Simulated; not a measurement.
# 1T-PtSeTe bilayer (AA) in a perpendicular field

Wanted: the out-of-plane response of the 1T-PtSeTe bilayer (AA). A positive field points along +c.

Main program and level: unnamed code; plane-wave DFT, PBE-D3(BJ), built-in PAW, in the first sound run; inputs show where later runs differ.

## 1. Set-up

The cell holds 6 atoms: 2 Te, 2 Pt and 2 Se. Cell: a = 3.885 Å, b = 3.885 Å, c = 46.765 Å, α = 90.0°, β = 90.0°, γ = 120.0°. Regions: layer 1: 1T-PtSeTe, 3 atoms (1 Te, 1 Pt and 1 Se); layer 2: 1T-PtSeTe, 3 atoms (1 Te, 1 Pt and 1 Se). Vacuum lies along c.

## 2. Relaxing the slab

The starting cell is a guess, so the in-plane lattice and the atoms are relaxed first, with the slab cut off from its images along the normal.

input.yaml reads:

```yaml
crystal:
  lattice:
    - [3.885, 0.0, 0.0]
    - [-1.9425, 3.3645086937, 0.0]
    - [0.0, 0.0, 46.7646509633]
  atoms:
    - { symbol: Te, position: [0.6666666667, 0.3333333333, 0.4159124381] }
    - { symbol: Pt, position: [0.0, 0.0, 0.4450311674] }
    - { symbol: Se, position: [0.3333333333, 0.6666666667, 0.4657861233] }
    - { symbol: Te, position: [0.6666666667, 0.3333333333, 0.5342138767] }
    - { symbol: Pt, position: [0.0, 0.0, 0.5633326059] }
    - { symbol: Se, position: [0.3333333333, 0.6666666667, 0.5840875619] }
  periodic: [true, true, false]
kpoints:
  mp_grid: { grid: [12, 12, 1] }
hamiltonian:
  xc: pbe
  dispersion: d3bj
scf:
  occupations: { method: fermi_dirac, width: 0.05 }
  convergence: { dr2_threshold: 1.0e-09 }
relax:
  f_tol: 0.004
  max_steps: 90
  cell: {}
output:
  write_potential: true
  write_density: true
  volumetric_format: npy
```

On the command line:

```bash
$ dft run input.yaml --threads 4 --pin off --max-ram 6144MiB --backend cpu --events-out ev --progress --plain --runs-dir out
```

Numbers of over 12 decimals in the logs are rounded to 6 here.

The log of the run:

```text
Warning: relax.cell: scf.convergence.dr2_threshold = 1e-9 eV is looser than the 1.88001874466e-10 eV advised for a relaxation that steers and ends on the stress (1e-10 eV for each atom of the cell: 6, times the square of relax.cell.stress_2d_tol = 0.05 N/m over 17.9 Å (the atoms' height at the walk's start and 5 Å past either face), 2.799e-2 GPa, over a crystal's default 0.05). What an SCF threshold leaves in a stress goes as its square root, and in the free energy as the threshold itself, and one threshold admits the most on a small cell: [figures from the program's tests cut] Set scf.convergence.dr2_threshold to 1.88001874466e-10 eV or tighter. [rest of the remark cut]
Engine: dft, x86_64-unknown-linux-gnu
Pseudopotentials: kind: paw
Pseudopotential: Te, paw, valence charge 16, recommended cutoff 420 eV (normal), Te.paw
Pseudopotential: Pt, paw, valence charge 18, recommended cutoff 420 eV (normal), Pt.paw
Pseudopotential: Se, paw, valence charge 16, recommended cutoff 420 eV (normal), Se.paw
Functional definition: PBE
  parameter kappa = 0.804
  parameter beta = 0.066725
  exchange = pbe_x(kappa = kappa, mu = beta*pi^2/3)
  correlation = pbe_c(beta = beta)
Crystal: 6 atoms, lattice volume = 611.266 Å³
Basis set: ecut = 420 eV, 12061 PW (Γ), exchange–correlation on 54×54×640 points (8 copies of the dense FFT grid, shifted against one another)
Bands: 60, of which v1, the nominal top of the filled ones, is band 50 counted from 1 (49 counted from 0)
Symmetry: 6 space group operations
Space group: P3m1 (ITA 156), of the structure as read, at distance tolerance 8.5e-5 Å
k-points: 19 of 144 (time reversal used)
Non-local potential: Te, projectors of the file, l = 0: 2, l = 1: 2, l = 2: 2, l = 3: 2
Non-local potential: Pt, projectors of the file, l = 0: 3, l = 1: 2, l = 2: 2, l = 3: 1
Non-local potential: Se, projectors of the file, l = 0: 2, l = 1: 2, l = 2: 3, l = 3: 1
PAW form: soft (Blöchl's): semilocal exchange-correlation on the pseudo side does not see the compensation charge
PAW one-centre angular grid: Te, 590 points (default); XC on 64 Gauss nodes
PAW one-centre angular grid: Pt, 590 points (default); XC on 64 Gauss nodes
PAW one-centre angular grid: Se, 590 points (default); XC on 64 Gauss nodes
Initial density: superposition of atomic densities (neutral atoms: chi_scale 0, normalization atom), corrected by the library's trained network
Initial wavefunctions: pseudopotential atomic-orbital guess
Functional: x = pbe(κ = 0.804, μ = 0.219515), c = pbe(β = 0.066725)
SCF iter   1: F=—  HF=-49947.598707 eV  |F-HF|=—  |Δ(HF+E_count)|=         —  Δρ=1.82e-3  dr2=1.69e-1  ethr=1.77e-3  ⟨swp⟩=16.1  Hψ=6984  notcnv=0  defer=19
preconditioner: auto → LDOS  [insulator: Δε(μ)=0.171 eV  Ē_g=9.399 eV  σ=0.050 eV  W_gap=0.51  n_scr=96 (ndim 8)  ℏωp=10.0 eV  f_vac=0.753  D(μ)=0.78/eV (n_scr^D=6)  ε∞_Penn≈2.1  β→1.0]
SCF iter   2: F=—  HF=-49947.609124 eV  |F-HF|=—  |Δ(HF+E_count)|=   1.04e-2  Δρ=2.46e-3  dr2=4.05e-1  ethr=1.69e-4  ⟨swp⟩=5.3  Hψ=3143  notcnv=0  defer=63
SCF iter   3: F=—  HF=-49947.571709 eV  |F-HF|=—  |Δ(HF+E_count)|=   3.74e-2  Δρ=5.86e-4  dr2=2.25e-2  ethr=1.69e-4  ⟨swp⟩=4.4  Hψ=2118  notcnv=0  defer=64
SCF iter   4: F=—  HF=-49947.570750 eV  |F-HF|=—  |Δ(HF+E_count)|=   9.59e-4  Δρ=3.26e-4  dr2=2.17e-3  ethr=2.25e-5  ⟨swp⟩=2.7  Hψ=1912  notcnv=0  defer=62
SCF iter   5: F=—  HF=-49947.570373 eV  |F-HF|=—  |Δ(HF+E_count)|=   3.77e-4  Δρ=7.94e-5  dr2=2.90e-4  ethr=2.17e-6  ⟨swp⟩=2.9  Hψ=1978  notcnv=0  defer=61
SCF iter   6: F=—  HF=-49947.570359 eV  |F-HF|=—  |Δ(HF+E_count)|=   1.38e-5  Δρ=3.44e-5  dr2=1.50e-5  ethr=2.90e-7  ⟨swp⟩=3.0  Hψ=1625  notcnv=0  defer=61
SCF iter   7: F=—  HF=-49947.570328 eV  |F-HF|=—  |Δ(HF+E_count)|=   3.17e-5  Δρ=1.35e-5  dr2=1.49e-6  ethr=1.50e-8  ⟨swp⟩=3.4  Hψ=2012  notcnv=0  defer=61
SCF iter   8: F=—  HF=-49947.570453 eV  |F-HF|=—  |Δ(HF+E_count)|=   1.25e-4  Δρ=4.02e-6  dr2=2.34e-7  ethr=1.49e-9  ⟨swp⟩=3.5  Hψ=2163  notcnv=0  defer=61
SCF iter   9: F=—  HF=-49947.570453 eV  |F-HF|=—  |Δ(HF+E_count)|=   1.67e-7  Δρ=1.46e-6  dr2=3.50e-8  ethr=2.34e-10  ⟨swp⟩=3.1  Hψ=1809  notcnv=0  defer=61
SCF iter  10: F=—  HF=-49947.570453 eV  |F-HF|=—  |Δ(HF+E_count)|=   5.84e-8  Δρ=5.13e-7  dr2=1.67e-9  ethr=3.50e-11  ⟨swp⟩=2.3  Hψ=1617  notcnv=0  defer=61
SCF iter  11: F=-49947.570453 eV  HF=-49947.570453 eV  |F-HF|=1.91e-9  |Δ(HF+E_count)|=   8.91e-9  Δρ=1.67e-7  dr2=4.02e-10  ethr=1.00e-12  ⟨swp⟩=12.0  Hψ=8300  notcnv=0
SCF 1 converged in 11 iterations: F = -49947.570453 eV  dr2 = 4.02e-10
  greatest PAW one-centre occupation: 1.000 electrons in one spin orbital (limit 2), on the Pt atom at site 4 (counted from 0), in its partial waves of l = 0
relax step   1: F+E_penalty+E_count = -49947.57045274 eV  Δ(F+E_penalty+E_count) = +0.000e0 eV  max|allowed force component| = 3.133e0 eV/Å  Δτ_max = 0.0000 Å  P = +11.009 N/m  Ω = 611.266 Å³  fix = [c, alpha, beta]  reactions: c +0.000 N/m  (11 SCF iters, accepted)
Crystal: 6 atoms, lattice volume = 617.655 Å³
Basis set: ecut = 420 eV, 12241 PW (Γ), exchange–correlation on 54×54×640 points (8 copies of the dense FFT grid, shifted against one another)
Initial density: handed on by an earlier stage of this run
Initial wavefunctions: those handed on with the density
iter 1 solved again at ethr=1.07e-4 eV; its pass at ethr=3.10e-3 eV (dr2=1.07e-1 eV) is discarded
SCF iter   1: F=—  HF=-49948.572408 eV  |F-HF|=—  |Δ(HF+E_count)|=         —  Δρ=6.66e-3  dr2=1.08e-1  ethr=1.07e-4  ⟨swp⟩=4.5  Hψ=7211  notcnv=0
preconditioner: auto → LDOS  [metal: Δε(μ)=0.027 eV  Ē_g=8.901 eV  σ=0.050 eV  W_gap=0.13  n_scr=94 (ndim 8)  ℏωp=9.9 eV  f_vac=0.748  D(μ)=1.79/eV (n_scr^D=10)  β→1.0]
SCF iter   2: F=—  HF=-49948.570794 eV  |F-HF|=—  |Δ(HF+E_count)|=   1.61e-3  Δρ=2.14e-3  dr2=5.40e-2  ethr=1.07e-4  ⟨swp⟩=4.2  Hψ=2831  notcnv=0
SCF iter   3: F=—  HF=-49948.556420 eV  |F-HF|=—  |Δ(HF+E_count)|=   1.44e-2  Δρ=7.70e-4  dr2=8.37e-3  ethr=5.40e-5  ⟨swp⟩=3.5  Hψ=2683  notcnv=0
SCF iter   4: F=—  HF=-49948.554835 eV  |F-HF|=—  |Δ(HF+E_count)|=   1.59e-3  Δρ=3.37e-4  dr2=1.17e-3  ethr=8.37e-6  ⟨swp⟩=3.4  Hψ=2508  notcnv=0  defer=12
SCF iter   5: F=—  HF=-49948.554641 eV  |F-HF|=—  |Δ(HF+E_count)|=   1.94e-4  Δρ=5.77e-5  dr2=8.00e-5  ethr=1.17e-6  ⟨swp⟩=2.9  Hψ=1779  notcnv=0  defer=26
SCF iter   6: F=—  HF=-49948.554632 eV  |F-HF|=—  |Δ(HF+E_count)|=   8.86e-6  Δρ=2.90e-5  dr2=2.47e-5  ethr=8.00e-8  ⟨swp⟩=3.2  Hψ=2023  notcnv=0  defer=26
SCF iter   7: F=—  HF=-49948.554635 eV  |F-HF|=—  |Δ(HF+E_count)|=   2.88e-6  Δρ=7.84e-6  dr2=2.27e-6  ethr=2.47e-8  ⟨swp⟩=2.4  Hψ=1646  notcnv=0  defer=26
[...]
relax step   4: F+E_penalty+E_count = -49948.67396447 eV  Δ(F+E_penalty+E_count) = +2.171e-3 eV  max|allowed force component| = 3.832e-1 eV/Å  Δτ_max = 0.1912 Å  P = +0.678 N/m  Ω = 604.952 Å³  energy of the carried Pulay correction = +3.618e-4 eV  fix = [c, alpha, beta]  (11 SCF iters, rejected (line search))
[...]
relax step   5: F+E_penalty+E_count = -49948.69393983 eV  Δ(F+E_penalty+E_count) = -1.780e-2 eV  max|allowed force component| = 3.874e-1 eV/Å  Δτ_max = 0.0956 Å  P = +0.560 N/m  Ω = 606.545 Å³  energy of the carried Pulay correction = +2.702e-4 eV  fix = [c, alpha, beta]  reactions: c +0.000 N/m  (11 SCF iters, accepted)
[...]
relax step   6: F+E_penalty+E_count = -49948.70262507 eV  Δ(F+E_penalty+E_count) = -8.685e-3 eV  max|allowed force component| = 9.249e-2 eV/Å  Δτ_max = 0.0463 Å  P = +0.241 N/m  Ω = 607.988 Å³  energy of the carried Pulay correction = +1.874e-4 eV  fix = [c, alpha, beta]  reactions: c +0.000 N/m  (9 SCF iters, accepted)
[...]
relax step   7: F+E_penalty+E_count = -49948.70310989 eV  Δ(F+E_penalty+E_count) = -4.848e-4 eV  max|allowed force component| = 8.273e-3 eV/Å  Δτ_max = 0.0063 Å  P = +0.011 N/m  Ω = 608.830 Å³  energy of the carried Pulay correction = +1.392e-4 eV  fix = [c, alpha, beta]  reactions: c +0.000 N/m  (7 SCF iters, accepted)
[...]
relax step   8: F+E_penalty+E_count = -49948.70311011 eV  Δ(F+E_penalty+E_count) = -2.158e-7 eV  max|allowed force component| = 5.628e-4 eV/Å  Δτ_max = 0.0028 Å  P = +0.004 N/m  Ω = 609.073 Å³  energy of the carried Pulay correction = +1.252e-4 eV  fix = [c, alpha, beta]  reactions: c +0.000 N/m  (7 SCF iters, accepted)
Initial wavefunctions: pseudopotential atomic-orbital guess (no wavefunctions were taken with the density)
iter 1 solved again at ethr=2.00e-7 eV; its pass at ethr=3.10e-3 eV (dr2=2.00e-4 eV) is discarded
SCF iter   1: F=—  HF=-49948.702853 eV  |F-HF|=—  |Δ(HF+E_count)|=         —  Δρ=3.16e-6  dr2=1.59e-8  ethr=2.00e-7  ⟨swp⟩=6.7  Hψ=12027  notcnv=0
eigensolver tolerance schedule: the retry pair's looser diagonalisation over-reported the residual by 12548.29 of it (diagonalisation noise at 4.24 of the residual, at the tolerance the schedule requests for it); recorded, not acted on — ethr = c·dr2/N_el stays at c = 1.0e-1
preconditioner: auto → LDOS  [metal: Δε(μ)=0.067 eV  Ē_g=9.005 eV  σ=0.050 eV  W_gap=0.32  n_scr=96 (ndim 8)  ℏωp=10.0 eV  f_vac=0.758  D(μ)=1.60/eV (n_scr^D=10)  β→1.0]
SCF iter   2: F=—  HF=-49948.702990 eV  |F-HF|=—  |Δ(HF+E_count)|=   1.37e-4  Δρ=1.31e-6  dr2=2.62e-8  ethr=1.59e-11  ⟨swp⟩=6.2  Hψ=4350  notcnv=0
SCF iter   3: F=—  HF=-49948.702990 eV  |F-HF|=—  |Δ(HF+E_count)|=  2.55e-10  Δρ=5.95e-7  dr2=5.64e-9  ethr=1.59e-11  ⟨swp⟩=2.7  Hψ=2054  notcnv=0
iter 4 met the thresholds in force, and the SCF goes on: an eigenvalue changes by 2.70 meV, over its tolerance of 1.14 meV (output.eigenvalues, Limitations)
SCF iter   4: F=-49948.702990 eV  HF=-49948.702990 eV  |F-HF|=2.04e-9  |Δ(HF+E_count)|=   6.04e-9  Δρ=1.41e-7  dr2=4.69e-10  ethr=1.00e-12  ⟨swp⟩=16.9  Hψ=10006  notcnv=0
SCF iter   5: F=-49948.702990 eV  HF=-49948.702990 eV  |F-HF|=6.40e-10  |Δ(HF+E_count)|=   2.27e-9  Δρ=8.58e-8  dr2=1.76e-10  ethr=1.00e-12  ⟨swp⟩=10.6  Hψ=7442  notcnv=0
SCF 9 converged in 5 iterations: F = -49948.702990 eV  dr2 = 1.76e-10
relax step   9: F+E_penalty+E_count = -49948.70298960 eV  Δ(F+E_penalty+E_count) = +1.205e-4 eV  max|allowed force component| = 5.789e-4 eV/Å  Δτ_max = 0.0000 Å  P = +0.000 N/m  Ω = 609.073 Å³  fix = [c, alpha, beta]  reactions: c +0.000 N/m  stress off target by 3.67e-4 N/m on what of the cell is left free  SCF on the basis re-selected at this cell (its energy is not comparable with the rows above)  (5 SCF iters)
basis re-selected at this cell: Δ(F+E_penalty+E_count) = +1.205e-4 eV, ΔP = -0.004 N/m vs the last step (what re-selecting the basis moved, of the pressure what is left beyond the Pulay correction that the steps carried, after the strain that the cell walked since its last selection, with what the two solves' SCF thresholds leave and, on support functions, any second-order correction that the steps lacked; it is no m [...]
WARN: The output density's exchange-correlation potential varies sharply where the density is thin. Do not read a vacuum level from v_tot or v_xc, or from such a field of the output density. On a cell that repeats whose density bears no net charge and no dipole along the vacuum's axis use v_es (v_loc + v_h of the components); under efield.dipole_correction with no amplitude use v_es + v_field, which holds any externa [...]
SCF converged after 5 iterations
an eigenvalue changed by more than its tolerance at an iteration that met the thresholds in force, so the SCF went on 1 time: the last check found none over its tolerance
Free energy (F): -49948.702990 eV
Harris-Foulkes:  -49948.702990 eV  (|F-HF|=6.40e-10)
Internal energy: -49948.690249 eV  (E = F + TS)
E sigma→0 (E₀):  -49948.696619 eV
Entropy (-TS):   -0.012741 eV (-2.123 meV/atom)
Fermi energy:    -4.582693 eV
--- Per-component energies (eV) ---
  E_band       = -3453.772834
  E_kinetic    = 1874.492204
  E_local      = -602352.583435  (includes V_loc(G=0)·N_el)
  E_nonlocal   = -1411.649017
  E_hartree    = 300175.435318
  E_xc         = -981.368151
  E_vxc        = -1011.463062  (∫ρ·V_xc dr)
  E_paw        = -32057.538824  (= ΣΔE_a)
  E_vpaw       = -903.441545  (= ΣTr[D̂ρ^β])
  E_aug_tail   = -0.001187  (compensation charges beyond the density's cutoff)
  E_ewald      = 284807.039569
  E_disp       = -2.516726  (pairwise vdW)
  E_smearing   = -0.012741  (= −TS)
  E_closure    = -0.000000  (closes the sum)
  Σ components = -49948.702990   (vs F -49948.702990, Δ=0.00e0)
--- Forces (eV/Å), atoms counted from 1 ---
  atom   1  Te     0.00000000     0.00000000     0.00031670
  atom   2  Pt     0.00000000    -0.00000000    -0.00031801
  atom   3  Se     0.00000000    -0.00000000     0.00035376
  atom   4  Te     0.00000000     0.00000000    -0.00057865
  atom   5  Pt    -0.00000000    -0.00000000    -0.00011212
  atom   6  Se     0.00000000     0.00000000     0.00033983
  max |Σ_I F_I| component: 1.52e-6 eV/Å
--- 2D stress c σ (N/m, compression-positive) ---
        0.000367      -0.000000       0.000000
       -0.000000       0.000367       0.000000
        0.000000       0.000000       0.000000
  P = ½ c Tr σ = 0.0004 N/m
--- Band table (eV; the first three rows and the last of 19) ---
  k-point 0: bands = [... 46 lower, -5.7555, -5.1916, -5.1916, -4.5410, -3.0347, -3.0347, -2.3462, -2.3462, ... 6 higher]
  k-point 1: bands = [... 46 lower, -5.7864, -5.3420, -5.2116, -4.3311, -3.4389, -3.1719, -2.8571, -2.4199, ... 6 higher]
  k-point 2: bands = [... 46 lower, -5.9370, -5.4153, -5.3361, -4.9319, -3.8147, -3.4080, -3.2880, -2.5619, ... 6 higher]
  k-point 18: bands = [... 46 lower, -7.0030, -6.9270, -6.4669, -6.2809, -4.7797, -3.9279, -3.2256, -2.6617, ... 6 higher]
  the weakly bound empty levels are not read free of the cell's end (no_gap_told)
--- Relaxed structure (8 steps of the walk, 7 accepted, 1 SCFs on fresh bases) ---
  F+E_penalty+E_count = -49948.70298960 eV   max|allowed force component| = 5.789e-4 eV/Å   (the final SCF, on the basis selected at the relaxed cell)
  cell:  # Å, volume = 609.0732 Å³
    - [3.878025, 0, 0]
    - [-1.939012, 3.358468, 0]
    - [0, 0, 46.7646509633]
  atoms:
    - { symbol: Te, position: [0.666667, 0.333333, 0.418295] }
    - { symbol: Pt, position: [1.0870888544300247e-18, 2.1741777088600495e-18, 0.449258] }
    - { symbol: Se, position: [0.333333, 0.666667, 0.476145] }
    - { symbol: Te, position: [0.666667, 0.333333, 0.525941] }
    - { symbol: Pt, position: [-2.0105783056104523e-18, -4.0211566112209046e-18, 0.555515] }
    - { symbol: Se, position: [0.333333, 0.666667, 0.583210] }
```

The job ended after 2.1 min (4 threads of Intel Xeon Platinum 8375C at 2.90GHz (Ice Lake), shared host; peak memory 1.4 GiB; 8.3 min of CPU time).

Step by step:

| step | energy less that of the first step (eV) | largest force component (eV/Å) | volume (Å³) |
| --- | --- | --- | --- |
| 1 | 0.0000 | 3.1335 | 611.27 |
| 2 | -0.9843 | 0.5496 | 617.66 |
| 3 | -1.1057 | 0.2391 | 605.13 |
| 4 | -1.1035 | 0.3832 | 604.95 |
| 5 | -1.1235 | 0.3874 | 606.54 |
| 6 | -1.1322 | 0.0925 | 607.99 |
| 7 | -1.1327 | 0.0083 | 608.83 |
| 8 | -1.1327 | 0.0006 | 609.07 |
| 9* | -1.1325 | 0.0006 | 609.07 |

Relaxation steps marked * repeat the geometry before them on a plane-wave basis chosen anew for their cell, so energy and pressure can jump there. Relaxation step 4 was tried and not accepted.

Forces are held to the 6 operations that the run works with; a distortion that breaks them can't arise in this run.

| cell as run | before | after | change |
| --- | --- | --- | --- |
| a (Å) | 3.885 | 3.878 | -0.2 % |
| b (Å) | 3.885 | 3.878 | -0.2 % |

The atoms that moved most (Å, along periodic axes as changes of fractional coordinates times the final cell, across vacuum about the mean position):

| atom | dx | dy | dz | length |
| --- | --- | --- | --- | --- |
| Se3 | 0.000 | 0.000 | 0.484 | 0.484 |
| Te4 | 0.000 | 0.000 | -0.387 | 0.387 |
| Pt5 | 0.000 | 0.000 | -0.366 | 0.366 |
| Pt2 | 0.000 | 0.000 | 0.198 | 0.198 |
| Te1 | 0.000 | 0.000 | 0.111 | 0.111 |
| Se6 | 0.000 | 0.000 | -0.041 | 0.041 |

The relaxed structure:

```xyz
6
Lattice="3.8780 0.0000 0.0000 -1.9390 3.3585 0.0000 0.0000 0.0000 46.7647" Properties=species:S:1:pos:R:3
Te    1.9390    1.1195   19.5614
Pt    0.0000    0.0000   21.0094
Se    0.0000    2.2390   22.2668
Te    1.9390    1.1195   24.5954
Pt    0.0000    0.0000   25.9785
Se    0.0000    2.2390   27.2736
```

This step gave:

```yaml
energy_at_zero_smearing: -49948.6966 eV
```

The lattice constant a goes from 3.885 to 3.878 Å.

(Continued in part 2 of 4.)

[Logs are printed without paths, hosts, clocks, repeated set-up lines and the standing remarks that a program may print on its own settings, such as how far it seeks lower states.]

[Hosts, paths, dates, database ids (printed as entryN), source tags and the programs' standing remarks are cut or masked in the printed files.]

[Maps of the electrostatic potential energy from the program leave out the sawtooth potential of an applied field or a dipole correction, so their vacuum need not be flat; planar profiles and work functions include it.]
